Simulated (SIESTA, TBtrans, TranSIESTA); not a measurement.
# Green-function transport: 5 layers of Al in Cu(100), on the host's in-plane sites (partly relaxed at zero bias, lead layers held), part 4 of 4

Which level of theory is enough for the transmission of 5 layers of Al in Cu(100), on the host's in-plane sites (partly relaxed at zero bias, lead layers held)? The current runs along the third cell vector; the first and last atoms are layers of the leads.

SIESTA 5.4.2, TranSIESTA 5.4.2 and TBtrans 5.4.2; PBE, numerical atomic orbitals (DZP), PseudoDojo norm-conserving files converted to PSML; periodic bulk run (the session's first sound run).

So far, conductance (G₀): step 6 (T(E) at 0 V) 0.489; step 8 (case basis SZP, periodic cell) 0.396; step 10 (LDA PseudoDojo norm-conserving, case functional LDA, periodic …) 0.485.

In doubt: a PseudoDojo file used here is known to give poor structures and forces (steps 11, 12), which bears on pressures, cells, forces and phonons.

## 11. Self-consistent junction, 0 V (run 2)

This step: PBE, numerical atomic orbitals (DZP), PseudoDojo norm-conserving files converted to PSML; periodic run of the junction (SIESTA 5.4.2).

 The transverse mesh named in this case acts in the transmission step alone.

Input file DEV.fdf:

```
SystemLabel DEV
NumberOfAtoms 18
NumberOfSpecies 2
%block ChemicalSpeciesLabel
  1 29 Cu
  2 13 Al
%endblock ChemicalSpeciesLabel
LatticeConstant 1.0 Ang
%block LatticeVectors
  2.573869 0.000000 0.000000
  0.000000 2.573869 0.000000
  0.000000 0.000000 36.101746
%endblock LatticeVectors
AtomicCoordinatesFormat Ang
%block AtomicCoordinatesAndAtomicSpecies
  0.000000 0.000000 0.910000 1
  1.286934 1.286934 2.730000 1
  0.000000 0.000000 4.550000 1
  1.286934 1.286934 6.370000 1
  0.000000 0.000000 8.529246 1
  1.286935 1.286935 10.499412 1
  -0.000001 -0.000001 12.262259 2
  1.286934 1.286934 14.489796 2
  0.000000 0.000000 17.141579 2
  1.286934 1.286934 19.791307 2
  -0.000001 -0.000001 22.022014 2
  1.286936 1.286936 23.783701 1
  0.000000 0.000000 25.768392 1
  1.286936 1.286936 27.879022 1
  0.000000 0.000000 29.731746 1
  1.286934 1.286934 31.551746 1
  0.000000 0.000000 33.371746 1
  1.286934 1.286934 35.191746 1
%endblock AtomicCoordinatesAndAtomicSpecies
XC.Functional GGA
XC.Authors PBE
PAO.BasisSize DZP
PAO.EnergyShift 0.01 Ry
PAO.SplitNorm 0.15
Mesh.Cutoff 300 Ry
ElectronicTemperature 300 K
Spin non-polarized
MaxSCFIterations 200
SCF.MustConverge true
SCF.DM.Tolerance 0.0001
SCF.H.Tolerance 0.001 eV
SCF.Mixer.Method Pulay
SCF.Mixer.Weight 0.05
SCF.Mixer.History 10
WriteMullikenPop 1
%block kgrid.MonkhorstPack
  10 0 0 0.0
  0 10 0 0.0
  0 0 2 0.0
%endblock kgrid.MonkhorstPack
%block TS.Elecs
  Left
  Right
%endblock TS.Elecs
%block TS.Elec.Left
  HS ELEC.TSHS
  DM-init bulk
  chemical-potential Left
  semi-inf-direction -A3
  electrode-position 1
  bulk true
  Eta 0.0001 eV
  Out-of-core true
  tbt.Out-of-core false
%endblock TS.Elec.Left
%block TS.Elec.Right
  HS ELEC.TSHS
  DM-init bulk
  chemical-potential Right
  semi-inf-direction +A3
  electrode-position end -1
  bulk true
  Eta 0.0001 eV
  Out-of-core true
  tbt.Out-of-core false
%endblock TS.Elec.Right
%block TS.ChemPots
  Left
  Right
%endblock TS.ChemPots
%block TS.ChemPot.Left
  mu V/2
  contour.eq
    begin
      C-Left
      T-Left
    end
%endblock TS.ChemPot.Left
%block TS.Contour.C-Left
  part circle
  from -130.0 eV + V/2 to -10 kT + V/2
  points 40
  method g-legendre
%endblock TS.Contour.C-Left
%block TS.Contour.T-Left
  part tail
  from prev to inf
  points 10
  method g-fermi
%endblock TS.Contour.T-Left
%block TS.ChemPot.Right
  mu -V/2
  contour.eq
    begin
      C-Right
      T-Right
    end
%endblock TS.ChemPot.Right
%block TS.Contour.C-Right
  part circle
  from -130.0 eV - V/2 to -10 kT - V/2
  points 40
  method g-legendre
%endblock TS.Contour.C-Right
%block TS.Contour.T-Right
  part tail
  from prev to inf
  points 10
  method g-fermi
%endblock TS.Contour.T-Right
TS.Elecs.Neglect.Principal true
TS.Contours.Eq.Pole 2.5 eV
%block TS.Contours.nEq
  neq
%endblock TS.Contours.nEq
%block TS.Contour.nEq.neq
  part line
  from -|V|/2 - 5 kT to |V|/2 + 5 kT
  delta 0.02 eV
  method mid-rule
%endblock TS.Contour.nEq.neq
Diag.ParallelOverK true
SaveElectrostaticPotential true
DM.UseSaveDM true
SolutionMethod diagon
TS.HS.Save true
```

Started as:

```bash
$ OMP_NUM_THREADS=1 mpirun -n 4 siesta DEV.fdf > dense.scf0.out
```

Output:

```text
[...]
initatomlists: Number of atoms, orbitals, and projectors:     18   312   324
siesta: k-grid: Number of k-points = 116
Attempting to read DM from file... Failed...
InitMesh: MESH = 30 x 30 x 384 = 345600
[...]
iscf     Eharris(eV)        E_KS(eV)     FreeEng(eV)     dDmax    Ef(eV) dHmax(eV)
[...]
scf:   44   -67372.210710   -67372.210711   -67372.225052  0.000063 -2.326790  0.001541
   scf:   45   -67372.210712   -67372.210712   -67372.225052  0.000060 -2.326767  0.001166
   scf:   46   -67372.210710   -67372.210711   -67372.225052  0.000048 -2.326853  0.001004
   scf:   47   -67372.210708   -67372.210709   -67372.225052  0.000039 -2.326918  0.000386
[...]
SCF Convergence by DM+H criterion
max |DM_out - DM_in|         :     0.0000394821
max |H_out - H_in|      (eV) :     0.0003862751
SCF cycle converged after 47 iterations
siesta:         Total =  -67372.210709
siesta:         Fermi =      -2.326918
Job completed
```

Elapsed: 3.3 min, on 4 MPI ranks of Arm Neoverse V2, shared host; peak memory 1.1 GiB.

Counted from each run's Fermi level, the end layer's on-site energies lie 0.11 eV from those of the bulk electrode, a step that scatters a little. The largest force on an atom between the electrode layers is 0.85 eV/Å.

## 12. Transmission at zero bias

This step: PBE, numerical atomic orbitals (DZP), PseudoDojo norm-conserving files converted to PSML; Hamiltonian of the periodic cell between leads' self-energies (TBtrans 5.4.2).

Input file TBT.fdf:

```
TS.Voltage 0 eV
TBT.HS DEV.TSHS
%block TBT.k
  40 0 0 0.0
  0 40 0 0.0
  0 0 1 0.0
%endblock TBT.k
%block TBT.Contour.line
  from -0.62 eV to 0.62 eV
  delta 0.04 eV
  method mid-rule
%endblock TBT.Contour.line
TBT.T.Bulk true
TBT.DOS.Gf true
TBT.T.Eig 0
TBT.Elecs.Eta 0.0001 eV
%include DEV.fdf
```

Started as:

```bash
$ OMP_NUM_THREADS=1 mpirun -n 4 tbtrans TBT.fdf > dense.tbt0.out
```

Output:

```text
[set-up: chosen lines alone; mixer, timer, moment and ruler lines and repeats of a warning are left out throughout]
                           *  WELCOME TO TBtrans  *
reinit: Reading from file TBT.fdf
reinit: System Label: DEV
tbt: Number of transport k-points = 802
tbt: Electronic temperature (reference)             =  300.0000 K
tbt: No applied bias
tbt:           >> Electrodes <<
tbt: >> Left
tbt:   Chemical shift                               =    0.000000 eV
tbt:   Electronic temperature                       =  300.000000 K
[...]
tbt:   Electronic temperature                       =  300.000000 K
tbt:   Electrode self-energy imaginary Eta          =  0.1000E-03 eV
ts:              >> TBtrans contour <<
 Left principal cell is perfect!
 Right principal cell is perfect!
Region (10): [A]-device
  [ 5 -- 14 ]
  [ 1 -- 4 ]
  [ 5 -- 8 ]
  [ 15 -- 18 ]
  [ 11 -- 14 ]
Region (3): [TRI] device region
tbt: [memory] sum of electrode and sparse: 7.518 MB
tbt: Estimated file size of DEV.TBT.nc: 29.906 MB
[...]
Currents (ensure entire Fermi function window):
Left -> Right, V [V] / I [A]:  0.00000     V /  0.00000     A
Left -> Right, V [V] / P [W]:  0.00000     V /  0.00000     W
```

It took 4.7 min on 4 MPI ranks; peak memory 0.26 GiB.

One spin. Transmission against energy, zero at the Fermi level:

| energy (eV) | transmission |
| --- | --- |
| -0.600 | 0.531 |
| -0.560 | 0.538 |
| -0.520 | 0.545 |
| -0.480 | 0.542 |
| -0.440 | 0.542 |
| -0.400 | 0.533 |
| -0.360 | 0.532 |
| -0.320 | 0.531 |
| -0.280 | 0.533 |
| -0.240 | 0.527 |
| -0.200 | 0.516 |
| -0.160 | 0.510 |
| -0.120 | 0.517 |
| -0.080 | 0.518 |
| -0.040 | 0.507 |
| 0.000 | 0.501 |
| 0.040 | 0.501 |
| 0.080 | 0.506 |
| 0.120 | 0.496 |
| 0.160 | 0.482 |
| 0.200 | 0.470 |
| 0.240 | 0.475 |
| 0.280 | 0.480 |
| 0.320 | 0.471 |
| 0.360 | 0.478 |
| 0.400 | 0.475 |
| 0.440 | 0.477 |
| 0.480 | 0.477 |
| 0.520 | 0.480 |
| 0.560 | 0.470 |
| 0.600 | 0.467 |

The conductance is 0.504 G0, 3.2 % over that of the case periodic cell. The layers next to the electrodes carry up to 6.8 times the density of states of their neighbours, as a mean over the energy window, which a clean join to the bulk electrodes would not give, so these densities of states aren't the junction's own. In two junctions of this kind that were run again with their own Hamiltonian in the electrode layers, the excess vanished and the conductance moved by 4 and 5 % (one of them with a smaller broadening too); single k-points can move more. Per area that is a resistance of 0.00170 Ω µm², or 0.755 fΩ m² once the contact resistance of the lead's 0.9082 channels (thermal mean) is taken off.

## 13. The ladder of levels

This step: transmission of one junction over levels of basis, functional and code, with cost (SIESTA post-processed).

The levels are set side by side. They share one geometry, unless a row names other leads, so they differ by the settings that each row names.

Times from shared hosts; unsound rungs are left out. Ladder, by row:

| level | program | T at E_F, sum over listed spins | conductance (G0) | r.m.s. of T(E) from the first row | core-minutes, all zero-bias steps |
| --- | --- | --- | --- | --- | --- |
| periodic cell | TBtrans | 0.4934 | 0.4885 | 0 | 19.02 |
| basis SZP, periodic cell | TBtrans | 0.3969 | 0.3964 | 0.1064 | 9.03 |
| functional LDA, periodic cell | TBtrans | 0.4902 | 0.4853 | 0.01348 | 16.46 |
| periodic cell, transverse k mesh 40×40 | TBtrans | 0.5009 | 0.5041 | 0.02069 | 32.98 |

1e-10 stands for smaller values and for energies where a level's lead has no channel. Transmission against energy, zero at the Fermi level:

| energy (eV) | periodic cell | basis SZP, periodic cell | functional LDA, periodic cell | periodic cell, transverse k mesh … |
| --- | --- | --- | --- | --- |
| -0.600 | 0.506 | 0.405 | 0.486 | 0.531 |
| -0.520 | 0.531 | 0.403 | 0.512 | 0.545 |
| -0.480 | 0.553 | 0.416 | 0.539 | 0.542 |
| -0.440 | 0.548 | 0.417 | 0.546 | 0.542 |
| -0.360 | 0.525 | 0.430 | 0.537 | 0.532 |
| -0.280 | 0.511 | 0.401 | 0.528 | 0.533 |
| -0.240 | 0.496 | 0.411 | 0.512 | 0.527 |
| -0.200 | 0.479 | 0.409 | 0.499 | 0.516 |
| -0.120 | 0.456 | 0.420 | 0.476 | 0.517 |
| -0.040 | 0.484 | 0.402 | 0.486 | 0.507 |
| 0.000 | 0.493 | 0.397 | 0.490 | 0.501 |
| 0.040 | 0.488 | 0.391 | 0.480 | 0.501 |
| 0.080 | 0.495 | 0.382 | 0.480 | 0.506 |
| 0.120 | 0.494 | 0.387 | 0.477 | 0.496 |
| 0.200 | 0.475 | 0.385 | 0.474 | 0.470 |
| 0.240 | 0.478 | 0.382 | 0.474 | 0.475 |
| 0.280 | 0.486 | 0.379 | 0.480 | 0.480 |
| 0.360 | 0.480 | 0.365 | 0.480 | 0.478 |
| 0.440 | 0.466 | 0.349 | 0.474 | 0.477 |
| 0.480 | 0.493 | 0.350 | 0.498 | 0.477 |
| 0.520 | 0.497 | 0.362 | 0.500 | 0.480 |
| 0.600 | 0.490 | 0.371 | 0.508 | 0.467 |

## 14. Outcome

| Quantity | Value |
| --- | --- |
| conductance, periodic cell | 0.489 G₀ |
| conductance, basis SZP, periodic cell | 0.396 G₀ |
| conductance, functional LDA, periodic cell | 0.485 G₀ |
| conductance, periodic cell, transverse k mesh 40×40 | 0.504 G₀ |

The conductance is 0.489 G0 by periodic cell and spans 0.396 (basis SZP, periodic cell) to 0.504 G0 (periodic cell, transverse k mesh 40×40) over the 4 levels of the ladder counted here; side tests aren't counted. So the choice matters moderately. In the case periodic cell the junction passes 54 % of what the lead's channels allow. Among rungs that give a conductance the cost spans 9.0 to 33 core-minutes on shared hosts, where costs within about 30 % count as alike and the number of cycles enters too; among the ladder's rungs the cheapest within 10 % of the conductance by periodic cell is functional LDA, periodic cell or periodic cell, a match at the Fermi level that need not hold over the whole curve. The relaxation did not reach its force limit, so the geometry of all these runs is only partly relaxed. T(E) is not on one transverse mesh throughout (20×20 and 40×40), so differences between cases hold the meshes' errors too. The join to the bulk electrodes is poor in 4 of the transmission runs shown, as the density of states beside them shows, so differences of a few per cent between cases aren't significant. The film keeps the host's in-plane lattice and layer stacking, a strained phase that need not be stable. Of the session's 16 records, 4 are not shown: repeated electrode runs and relaxations, cycles of the same form as earlier ones, some side tests of settings, or summaries that rest on unsound runs.

[Logs are printed without paths, hosts, clocks, repeated set-up lines and the standing remarks that a program may print on its own settings, such as how far it seeks lower states.]

[Hosts, paths, dates, database ids (printed as entryN), source tags and the programs' standing remarks are cut or masked in the printed files.]

[The hand estimate by Mott's formula is printed only where it lies within 25 % of the full integral.]
